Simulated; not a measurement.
# Simulated STM of Hf(0001)-(√3×√3)R30°-S, hcp site, part 3 of 3

What would an STM show on Hf(0001)-(√3×√3)R30°-S, hcp site at several biases?

Plane-wave DFT, PBE-D3(BJ), built-in PAW (the session's first sound run).

So far, work function, upper face (eV): step 2 (relaxation) 4.54; step 3 (images and spectra) 4.49.

### Step 4. Another functional: hamiltonian.xc = "lda"

This step: plane-wave DFT, LDA, built-in PAW; Tersoff-Hamann images, but for the change named below.

The geometry is kept and the functional is LDA; other changes against the main runs: but for the change named below files and no dispersion term, which doesn't act on the electrons.

The input, input.yaml:

```yaml
crystal:
  lattice:
    - [5.5425625842, 0.0, 0.0]
    - [2.7712812921, 4.8, 0.0]
    - [0.0, 0.0, 26.7708153469]
  atoms:
    - { symbol: Hf, position: [0.0, 0.3333333333, 0.317509941] }
    - { symbol: Hf, position: [0.3333333333, 0.6666666667, 0.317509941] }
    - { symbol: Hf, position: [0.6666666667, 0.0, 0.317509941] }
    - { symbol: Hf, position: [-1.7e-09, 0.0, 0.412060666] }
    - { symbol: Hf, position: [0.333333335, 0.3333333317, 0.412060666] }
    - { symbol: Hf, position: [0.6666666667, 0.6666666683, 0.412060666] }
    - { symbol: Hf, position: [0.0, 0.3333333333, 0.5081987374] }
    - { symbol: Hf, position: [0.3333333333, 0.6666666667, 0.5081987374] }
    - { symbol: Hf, position: [0.6666666667, 0.0, 0.5083981051] }
    - { symbol: Hf, position: [-0.0054364879, 0.0, 0.5990572499] }
    - { symbol: Hf, position: [0.3387698212, 0.3278968454, 0.5990572499] }
    - { symbol: Hf, position: [0.6666666667, 0.6721031546, 0.5990572499] }
    - { symbol: S, position: [0.6666666667, 1.0, 0.6652411295] }
kpoints:
  mp_grid: { grid: [12, 12, 1] }
hamiltonian:
  xc: lda
scf:
  occupations: { method: fermi_dirac, width: 0.05 }
  convergence: { dr2_threshold: 1.0e-09 }
  n_extra_bands: 26
efield:
  axis: 3
  dipole_correction: true
  ramp_position: 0.97
  ramp_width: 0.06
output:
  band_densities: [{ e_range: [-0.4, 0] }, { e_range: [0, 0.4] }]
  write_potential: true
  write_density: true
  volumetric_format: npy
```

Launch:

```
> dft run input.yaml --threads 4 --pin off --max-ram 6144MiB --backend cpu --events-out ev --progress --plain --runs-dir out
```

Numbers of over 12 decimals in the logs are rounded to 6 here.

Output:

```text
[...]
Crystal: 13 atoms, lattice volume = 712.219 Å³
Basis set: ecut = 420 eV, 13961 PW (Γ)
Bands: 185, of which v1, the nominal top of the filled ones, is band 159 counted from 1 (158 counted from 0)
Symmetry: 6 space group operations
[...]
k-points: 19 of 144 (time reversal used)
[...]
SCF iter   1: F=—  HF=-186588.274556 eV  |F-HF|=—  |Δ(HF+E_count)|=         —  Δρ=8.17e-3  dr2=9.47e0  ethr=1.77e-3  p=-0.068 e·Å  D=-1.73e-2 V/Å  ΔV_dip=0.46 eV  dr2_dipole=1.80e-2  V_vac-E_F(+/−)=5.26/4.79 eV  ⟨swp⟩=6.3  Hψ=12750  notcnv=0  defer=29
[...]
SCF iter  13: F=-186587.972806 eV  HF=-186587.972806 eV  |F-HF|=2.91e-11  |Δ(HF+E_count)|=  2.91e-10  Δρ=1.08e-7  dr2=1.69e-10  ethr=1.00e-12  p=-0.029 e·Å  D=-7.32e-3 V/Å  ΔV_dip=0.20 eV  dr2_dipole=3.07e-11  V_vac-E_F(+/−)=4.76/4.57 eV  ⟨swp⟩=3.3  Hψ=8501  notcnv=0
SCF 1 converged in 13 iterations: F = -186587.972806 eV  dr2 = 1.69e-10
[...]
SCF converged after 13 iterations
Free energy (F): -186587.972806 eV
[...]
Internal energy: -186587.811605 eV  (E = F + TS)
E sigma→0 (E₀):  -186587.892205 eV
Entropy (-TS):   -0.161201 eV (-12.400 meV/atom)
Fermi energy:    4.874789 eV
Dipole field:    D = -0.007317 V/Å  (p = -0.028801 e·Å, saw-weighted, corrected)
Work function:   Φ+ = 4.7619 eV   Φ− = 4.5660 eV
[...]
--- Band table (eV; the first three rows and the last of 19) ---
  k-point 0: bands = [... 155 lower, 4.8115, 4.8512, 4.8512, 4.9371, 5.0537, 5.0537, 5.1279, 5.2664, ... 22 higher]
  k-point 1: bands = [... 155 lower, 4.7293, 4.7492, 4.8369, 4.8910, 5.0585, 5.0855, 5.1332, 5.2380, ... 22 higher]
  k-point 2: bands = [... 155 lower, 4.6438, 4.7202, 4.8137, 4.8227, 4.9356, 5.0693, 5.2141, 5.2545, ... 22 higher]
  k-point 18: bands = [... 155 lower, 4.0711, 4.1388, 4.8661, 4.8661, 4.8801, 5.0820, 5.0820, 5.3910, ... 22 higher]
--- Band densities, each state counted as filled ---
  window                                       electrons  max residual (eV)  cut levels
  e_range: [-0.4, 0]                            5.236111             2.2e-6           0
  e_range: [0, 0.4]                             8.083333             3.8e-5           0
```

The job ended after 1.9 min (4 threads of Arm Neoverse V2, shared host; peak memory 4.2 GiB).

Numbers from this step:

```
energy at zero smearing        : -186587.8922 eV
work function, upper face      : 4.762 eV
work function, lower face      : 4.566 eV
dipole along the normal        : -0.02880 e·Å
decay constant at -0.4 V       : 1.280 Å⁻¹
decay constant at +0.4 V       : 1.245 Å⁻¹
step between the vacuum levels : 0.1959 eV
```

Tip height over the top atom over a1 and a2. Constant current at the density 3.293e-06 e/Å^3, sample bias -0.4 V.

Values in Å, 12 rows by 16 columns, each cell a mean:
```
2.98 2.93 2.90 2.87 2.84 2.82 2.86 2.97 3.12 3.21 3.28 3.30 3.28 3.23 3.16 3.07
2.97 2.92 2.90 2.89 2.88 2.86 2.86 2.90 3.01 3.11 3.19 3.23 3.23 3.20 3.13 3.05
2.91 2.88 2.88 2.90 2.90 2.89 2.88 2.89 2.93 3.00 3.07 3.12 3.14 3.11 3.06 2.99
2.84 2.82 2.85 2.88 2.90 2.91 2.91 2.90 2.90 2.93 2.96 3.00 3.01 3.00 2.95 2.89
2.81 2.81 2.83 2.86 2.89 2.91 2.91 2.90 2.89 2.89 2.91 2.92 2.94 2.93 2.90 2.86
2.85 2.84 2.85 2.87 2.89 2.90 2.90 2.88 2.87 2.86 2.86 2.88 2.90 2.90 2.89 2.87
2.89 2.88 2.88 2.89 2.91 2.92 2.91 2.90 2.86 2.83 2.82 2.83 2.86 2.88 2.90 2.90
2.91 2.90 2.90 2.90 2.92 2.95 2.97 2.97 2.94 2.89 2.85 2.82 2.83 2.86 2.89 2.91
2.91 2.90 2.89 2.89 2.92 2.98 3.03 3.07 3.07 3.05 2.99 2.93 2.87 2.86 2.88 2.90
2.90 2.89 2.88 2.86 2.89 2.96 3.05 3.13 3.19 3.20 3.18 3.12 3.04 2.97 2.92 2.90
2.91 2.89 2.87 2.84 2.83 2.90 3.01 3.13 3.23 3.27 3.28 3.25 3.18 3.10 3.02 2.96
2.95 2.91 2.88 2.84 2.81 2.83 2.94 3.07 3.21 3.28 3.31 3.31 3.27 3.20 3.11 3.03
```
Columns: a1 from 0 to 0.95; rows upwards: a2 from 0 to 0.95.

Tip height over the top atom over a1 and a2. Constant current at the density 1.383e-05 e/Å^3, sample bias +0.4 V.

Ten even steps from '0' (2.86 Å) to '9' (3.08 Å):
```
88765310025799999888
77766432124689988777
66776543335689987655
34566665555788876433
13456666666788876421
01346676666788876420
00235667666778876520
11235666666677777542
32345666665556777654
44445666654444566665
65556777654323456666
66667777754211235666
76667788765200023566
76666788876420013466
66666678887642113456
66655557888764333456
76543335689987655667
76643212468998877777
87653100257999998888
87754200136899999888
```
Columns: a1 from 0 to 0.95; rows upwards: a2 from 0 to 0.95.

The work function comes to 4.76 eV, +0.27 eV from the first level.

### Step 5. Another functional: hamiltonian.xc = "rpbe"

This step: plane-wave DFT, RPBE, built-in PAW; Tersoff-Hamann images, but for the change named below.

The geometry is kept and the functional is RPBE; other changes against the main runs: but for the change named below files and no dispersion term, which doesn't act on the electrons.

Changes to input.yaml since step 4:

```diff
@@ -22,3 +22,3 @@
 hamiltonian:
-  xc: lda
+  xc: rpbe
 scf:
```

Output:

```text
[...]
Crystal: 13 atoms, lattice volume = 712.219 Å³
Basis set: ecut = 420 eV, 13961 PW (Γ)
Bands: 185, of which v1, the nominal top of the filled ones, is band 159 counted from 1 (158 counted from 0)
Symmetry: 6 space group operations
[...]
k-points: 19 of 144 (time reversal used)
[...]
SCF iter   1: F=—  HF=-189708.863671 eV  |F-HF|=—  |Δ(HF+E_count)|=         —  Δρ=7.08e-3  dr2=7.90e0  ethr=1.77e-3  p=-0.068 e·Å  D=-1.73e-2 V/Å  ΔV_dip=0.46 eV  dr2_dipole=2.83e-1  V_vac-E_F(+/−)=4.79/4.33 eV  ⟨swp⟩=6.3  Hψ=12615  notcnv=0  defer=30
[...]
SCF iter  13: F=-189708.645606 eV  HF=-189708.645606 eV  |F-HF|=2.91e-10  |Δ(HF+E_count)|=  6.40e-10  Δρ=1.04e-7  dr2=1.67e-10  ethr=1.00e-12  p=-0.013 e·Å  D=-3.28e-3 V/Å  ΔV_dip=0.09 eV  dr2_dipole=2.13e-12  V_vac-E_F(+/−)=4.37/4.28 eV  ⟨swp⟩=3.2  Hψ=8531  notcnv=0
SCF 1 converged in 13 iterations: F = -189708.645606 eV  dr2 = 1.67e-10
[...]
SCF converged after 13 iterations
Free energy (F): -189708.645606 eV
[...]
Internal energy: -189708.484909 eV  (E = F + TS)
E sigma→0 (E₀):  -189708.565257 eV
Entropy (-TS):   -0.160697 eV (-12.361 meV/atom)
Fermi energy:    5.265866 eV
Dipole field:    D = -0.003276 V/Å  (p = -0.012893 e·Å, saw-weighted, corrected)
Work function:   Φ+ = 4.3705 eV   Φ− = 4.2828 eV
[...]
--- Band table (eV; the first three rows and the last of 19) ---
  k-point 0: bands = [... 155 lower, 5.1693, 5.2066, 5.2066, 5.2983, 5.4349, 5.4349, 5.4790, 5.6871, ... 22 higher]
  k-point 1: bands = [... 155 lower, 5.1050, 5.1466, 5.2050, 5.2681, 5.4186, 5.4443, 5.5003, 5.6447, ... 22 higher]
  k-point 2: bands = [... 155 lower, 5.0384, 5.1115, 5.2049, 5.2150, 5.2878, 5.4422, 5.6015, 5.6199, ... 22 higher]
  k-point 18: bands = [... 155 lower, 4.4464, 4.5000, 5.2316, 5.2316, 5.2467, 5.4405, 5.4405, 5.7977, ... 22 higher]
--- Band densities, each state counted as filled ---
  window                                       electrons  max residual (eV)  cut levels
  e_range: [-0.4, 0]                            5.263889             2.8e-6           0
  e_range: [0, 0.4]                             7.694444             8.5e-5           0
```

Run time: 1.9 min. Hardware: 4 threads; peak memory 4.2 GiB; 7.5 min of CPU time.

Numbers from this step:

```yaml
energy_at_zero_smearing: -189708.5653 eV
work_function_upper_face: 4.370 eV
work_function_lower_face: 4.283 eV
dipole_along_the_normal: -0.01289 e·Å
decay_constant_at_minus_0p4_v: 1.223 Å⁻¹
decay_constant_at_plus_0p4_v: 1.191 Å⁻¹
step_between_the_vacuum_levels: 0.08770 eV
```

Tip height over the top atom over a1 and a2. Constant current at the density 3.938e-06 e/Å^3, sample bias -0.4 V.

Values in Å, 12 rows by 16 columns, each cell a mean:
```
2.99 2.94 2.91 2.88 2.84 2.83 2.87 2.97 3.11 3.21 3.26 3.29 3.27 3.22 3.16 3.08
2.98 2.93 2.91 2.90 2.88 2.86 2.86 2.91 3.02 3.11 3.18 3.22 3.22 3.19 3.13 3.06
2.92 2.89 2.89 2.90 2.91 2.90 2.89 2.90 2.95 3.01 3.08 3.12 3.13 3.11 3.06 2.99
2.84 2.83 2.85 2.89 2.91 2.92 2.92 2.91 2.91 2.94 2.97 3.01 3.02 3.00 2.96 2.90
2.82 2.82 2.84 2.87 2.90 2.91 2.91 2.91 2.90 2.90 2.92 2.94 2.95 2.94 2.91 2.86
2.85 2.84 2.85 2.87 2.90 2.91 2.91 2.89 2.87 2.87 2.87 2.89 2.91 2.91 2.90 2.88
2.90 2.89 2.89 2.90 2.92 2.93 2.93 2.91 2.87 2.84 2.82 2.83 2.87 2.89 2.91 2.91
2.92 2.91 2.91 2.91 2.94 2.96 2.98 2.98 2.95 2.90 2.85 2.83 2.84 2.87 2.90 2.91
2.92 2.91 2.90 2.90 2.94 2.99 3.04 3.07 3.08 3.04 2.99 2.93 2.88 2.87 2.89 2.90
2.91 2.90 2.88 2.87 2.90 2.97 3.05 3.13 3.19 3.19 3.17 3.12 3.04 2.97 2.93 2.91
2.92 2.90 2.87 2.85 2.84 2.90 3.01 3.12 3.22 3.26 3.26 3.24 3.17 3.10 3.03 2.97
2.96 2.92 2.88 2.85 2.82 2.84 2.94 3.07 3.20 3.27 3.30 3.30 3.26 3.19 3.11 3.03
```
Columns: a1 from 0 to 0.95; rows upwards: a2 from 0 to 0.95.

Tip height over the top atom over a1 and a2. Constant current at the density 1.682e-05 e/Å^3, sample bias +0.4 V.

Ten even steps from '_' (2.87 Å) to '@' (3.06 Å):
```
@@@@%%##**==::____::==**##%%%%####%%%%@@
%%@@%%%%##++==::::--==**##%%%%####**##%%
**##%%%%####++======++##%%%%%%##**++++++
==++####%%####********%%%%@@%%##++==----
..--++**##%%%%########%%@@@@@@%%**--....
__..--++##%%%%%%%%%%%%%%@@@@@@%%##==..__
__..::==**##%%%%%%%%%%%%@@@@@@@@##++--..
....::==**##%%%%%%######%%@@@@@@%%##++--
------++**##%%%%####****####%%%%%%##**++
++++++****##%%%%##**++++++****##%%%%##**
##****####%%%%%%##**++------++**##%%%%##
%%######%%@@@@@@%%##++--....::==**##%%%%
%%%%%%%%%%@@@@@@@@##++--..__..::==**##%%
%%%%%%%%%%%%@@@@@@%%##==..____..--++##%%
%%%%########%%@@@@@@%%**--......--++**##
%%####********%%%%@@%%##++==----==++####
%%####++======++##%%%%%%##**++++++**##%%
%%%%##++==::::--==**##%%%%####**##%%%%@@
@@%%##**==::____::==**##%%%%####%%%%@@@@
@@@@%%**==::______::++**##%%%%%%%%@@@@@@
```
Columns: a1 from 0 to 0.95; rows upwards: a2 from 0 to 0.95.

The work function comes to 4.37 eV, -0.12 eV from the first level.

### Step 6. Varying the input

This step: plane-wave DFT, PBE-D3(BJ), built-in PAW; Tersoff-Hamann images.

A run with a changed input: it repeats the earlier run that gave the images with kpoints.mp_grid.grid from [12, 12, 1] to [3, 3, 1]; its output block differs too.

Changes to input.yaml since step 5:

```diff
@@ -20,5 +20,6 @@
 kpoints:
-  mp_grid: { grid: [12, 12, 1] }
+  mp_grid: { grid: [3, 3, 1] }
 hamiltonian:
-  xc: rpbe
+  xc: pbe
+  dispersion: d3bj
 scf:
```

Output:

```text
[...]
Crystal: 13 atoms, lattice volume = 712.219 Å³
Basis set: ecut = 420 eV, 13961 PW (Γ)
Bands: 185, of which v1, the nominal top of the filled ones, is band 159 counted from 1 (158 counted from 0)
Symmetry: 6 space group operations
[...]
k-points: 3 of 9 (time reversal used)
[...]
SCF iter   1: F=—  HF=-189560.178634 eV  |F-HF|=—  |Δ(HF+E_count)|=         —  Δρ=6.81e-3  dr2=7.25e0  ethr=1.77e-3  p=-0.068 e·Å  D=-1.73e-2 V/Å  ΔV_dip=0.46 eV  dr2_dipole=5.40e-1  V_vac-E_F(+/−)=4.84/4.38 eV  ⟨swp⟩=6.3  Hψ=2004  notcnv=0  defer=2
[...]
SCF iter  13: F=-189559.985129 eV  HF=-189559.985129 eV  |F-HF|=2.91e-10  |Δ(HF+E_count)|=  4.37e-10  Δρ=1.07e-7  dr2=3.10e-10  ethr=1.00e-12  p=-0.010 e·Å  D=-2.66e-3 V/Å  ΔV_dip=0.07 eV  dr2_dipole=5.23e-11  V_vac-E_F(+/−)=4.47/4.39 eV  ⟨swp⟩=13.0  Hψ=2260  notcnv=0
SCF 1 converged in 13 iterations: F = -189559.985129 eV  dr2 = 3.10e-10
[...]
SCF converged after 13 iterations
Free energy (F): -189559.985129 eV
[...]
Internal energy: -189559.812890 eV  (E = F + TS)
E sigma→0 (E₀):  -189559.899009 eV
Entropy (-TS):   -0.172239 eV (-13.249 meV/atom)
Fermi energy:    5.182858 eV
Dipole field:    D = -0.002662 V/Å  (p = -0.010477 e·Å, saw-weighted, corrected)
Work function:   Φ+ = 4.4658 eV   Φ− = 4.3945 eV
[...]
--- Band table (eV) ---
  k-point 0: bands = [... 155 lower, 5.0251, 5.0740, 5.0740, 5.1465, 5.3069, 5.3069, 5.3568, 5.5472, ... 22 higher]
  k-point 1: bands = [... 155 lower, 4.4650, 4.7098, 4.8672, 5.1537, 5.2782, 5.3072, 5.3674, 5.3955, ... 22 higher]
  k-point 2: bands = [... 155 lower, 4.3004, 4.3570, 5.1054, 5.1054, 5.1252, 5.3126, 5.3126, 5.6383, ... 22 higher]
--- Band densities, each state counted as filled ---
  window                                       electrons  max residual (eV)  cut levels
  e_range: [-0.4, 0]                            5.111111             2.0e-6           0
  e_range: [0, 0.4]                             8.888889             4.7e-5           0
```

Elapsed: 16 s, on 4 threads; peak memory 2 GiB.

```
                                    quantity  this run  earlier run  difference
              work function, upper face (eV)     4.466        4.493      -0.027
              work function, lower face (eV)     4.395        4.388      0.0061
               dipole along the normal (e·Å)  -0.01048     -0.01533      0.0049
              decay constant at -0.4 V (Å⁻¹)     1.176        1.242      -0.066
corrugation at -0.4 V, setpoint from 3 Å (Å)    0.4271       0.5242      -0.097
              decay constant at +0.4 V (Å⁻¹)     1.169        1.210      -0.040
corrugation at +0.4 V, setpoint from 3 Å (Å)    0.1930       0.2003     -0.0073
```

What moves beyond 0.01 in its unit (for the dipole 0.5 % and 5e-5 e·Å, for corrugations under 0.1 Å a tenth of their size): dipole along the normal (+0.00486 e·Å), corrugation at -0.4 V, setpoint from 3 Å (-0.0971 Å), decay constant at -0.4 V (-0.0659 Å⁻¹), decay constant at +0.4 V (-0.0402 Å⁻¹) and work function, upper face (-0.027 eV).

The change shows in the results, which are not taken further.

### Step 7. A changed input

Another changed input: it repeats the earlier run that gave the images with efield.dipole_correction from true to false and efield.amplitude to 0.05; its output block differs too.

Changes to input.yaml since step 6:

```diff
@@ -20,3 +20,3 @@
 kpoints:
-  mp_grid: { grid: [3, 3, 1] }
+  mp_grid: { grid: [12, 12, 1] }
 hamiltonian:
@@ -30,5 +30,6 @@
   axis: 3
-  dipole_correction: true
+  dipole_correction: false
   ramp_position: 0.97
   ramp_width: 0.06
+  amplitude: 0.05
 output:
```

Output:

```text
[...]
Crystal: 13 atoms, lattice volume = 712.219 Å³
Basis set: ecut = 420 eV, 13961 PW (Γ)
Bands: 185, of which v1, the nominal top of the filled ones, is band 159 counted from 1 (158 counted from 0)
Symmetry: 6 space group operations
[...]
k-points: 19 of 144 (time reversal used)
[...]
SCF iter   1: F=—  HF=-189560.379726 eV  |F-HF|=—  |Δ(HF+E_count)|=         —  Δρ=7.52e-3  dr2=1.50e1  ethr=1.77e-3  p=-0.068 e·Å  V_vac-E_F(+/−)=5.35/4.09 eV  ⟨swp⟩=6.2  Hψ=12601  notcnv=0  defer=30
[...]
SCF iter  14: F=-189560.029752 eV  HF=-189560.029752 eV  |F-HF|=4.66e-10  |Δ(HF+E_count)|=  4.07e-10  Δρ=9.09e-8  dr2=3.79e-10  ethr=1.00e-12  p=0.139 e·Å  V_vac-E_F(+/−)=5.08/3.94 eV  ⟨swp⟩=2.4  Hψ=8309  notcnv=0
SCF 1 converged in 14 iterations: F = -189560.029752 eV  dr2 = 3.79e-10
[...]
SCF converged after 14 iterations
Free energy (F): -189560.029752 eV
[...]
Internal energy: -189559.869565 eV  (E = F + TS)
E sigma→0 (E₀):  -189559.949658 eV
Entropy (-TS):   -0.160186 eV (-12.322 meV/atom)
Fermi energy:    5.097353 eV
Dipole field:    D = 0.035425 V/Å  (p = 0.139433 e·Å, saw-weighted)
Work function:   not extracted (applied field tilts the vacuum); planar V_es + V_field profile in the machine report
[...]
--- Band table (eV; the first three rows and the last of 19) ---
  k-point 0: bands = [... 155 lower, 4.9961, 5.0487, 5.0487, 5.1378, 5.2726, 5.2726, 5.3147, 5.5128, ... 22 higher]
  k-point 1: bands = [... 155 lower, 4.9406, 4.9653, 5.0430, 5.1032, 5.2558, 5.2827, 5.3417, 5.4732, ... 22 higher]
  k-point 2: bands = [... 155 lower, 4.8646, 4.9428, 5.0347, 5.0463, 5.1230, 5.2798, 5.4332, 5.4607, ... 22 higher]
  k-point 18: bands = [... 155 lower, 4.2817, 4.3389, 5.0697, 5.0697, 5.0844, 5.2825, 5.2825, 5.6245, ... 22 higher]
--- Band densities, each state counted as filled ---
  window                                       electrons  max residual (eV)  cut levels
  e_range: [-0.4, 0]                            5.097222             1.8e-6           0
  e_range: [0, 0.4]                             7.694444             3.0e-5           0
```

Run time: 1.9 min. Hardware: 4 threads; peak memory 4.2 GiB; 7.7 min of CPU time.

```
                                    quantity  this run  earlier run  difference
               dipole along the normal (e·Å)    0.1394     -0.01533        0.15
              decay constant at -0.4 V (Å⁻¹)     1.281        1.242       0.039
corrugation at -0.4 V, setpoint from 3 Å (Å)    0.5288       0.5242      0.0046
              decay constant at +0.4 V (Å⁻¹)     1.248        1.210       0.039
corrugation at +0.4 V, setpoint from 3 Å (Å)    0.1999       0.2003     -3.6e-4
```

The applied field differs between the two, so the dipoles differ in any case.

With the dipole correction off, the periodic images add a field of their own to the typed one.

Besides the dipole, what moves beyond 0.01 in its unit (for the dipole 0.5 % and 5e-5 e·Å, for corrugations under 0.1 Å a tenth of their size): decay constant at -0.4 V (+0.0388 Å⁻¹) and decay constant at +0.4 V (+0.0387 Å⁻¹).

These numbers are not those of the isolated slab.

### Step 8. Results

```json
{
  "work function": "4.49 eV",
  "filled states, sample bias -0.05 V, setpoint the mean density at 3 Å": "corrugation 1.2 Å, highest over S",
  "filled states, sample bias -0.05 V, setpoint the mean density at 4.5 Å": "corrugation 0.67 Å, highest over S",
  "filled states, sample bias -0.4 V, setpoint the mean density at 3 Å": "corrugation 0.52 Å, highest over S",
  "filled states, sample bias -0.4 V, setpoint the mean density at 4.5 Å": "corrugation 0.23 Å, highest over S",
  "filled states, sample bias -1.2 V, setpoint the mean density at 3 Å": "corrugation 0.92 Å, highest over S",
  "filled states, sample bias -1.2 V, setpoint the mean density at 4.5 Å": "corrugation 0.65 Å, highest over S",
  "empty states, sample bias +0.05 V, setpoint the mean density at 3 Å": "corrugation 0.42 Å, highest over S",
  "empty states, sample bias +0.05 V, setpoint the mean density at 4.5 Å": "corrugation 0.18 Å, highest over S",
  "empty states, sample bias +0.4 V, setpoint the mean density at 3 Å": "corrugation 0.20 Å, highest over Hf",
  "empty states, sample bias +0.4 V, setpoint the mean density at 4.5 Å": "corrugation 0.068 Å, highest over Hf",
  "empty states, sample bias +1.2 V, setpoint the mean density at 3 Å": "corrugation 0.20 Å, highest over S",
  "empty states, sample bias +1.2 V, setpoint the mean density at 4.5 Å": "corrugation 0.15 Å, highest 1.8 Å off the nearest upper atom (Hf)"
}
```

What this shows: The bright spots lie over S in the filled states and over S or, by bias and height, over Hf or, by bias and height, over a site between the upper atoms in the empty states, with corrugations from 0.068 to 1.2 Å. Between 3 and 5 Å the density falls as exp(−2κz) with κ from 1.16 to 1.31 Å⁻¹, so the current drops by a factor of 10 to 14 per ångström. Windows of 0.1 eV or less hold few states of the mesh, so their images are sensitive to sampling. The Tersoff-Hamann model takes an s-wave tip and leaves out forces between tip and sample. The in-plane cell was held at the value typed in, not relaxed. Spin-orbit coupling is left out, which matters for the bands of elements this heavy.

[Logs are printed without paths, hosts, clocks, repeated set-up lines and the standing remarks that a program may print on its own settings, such as how far it seeks lower states.]

[Hosts, paths, dates, database ids (printed as entryN), source tags and the programs' standing remarks are cut or masked in the printed files.]
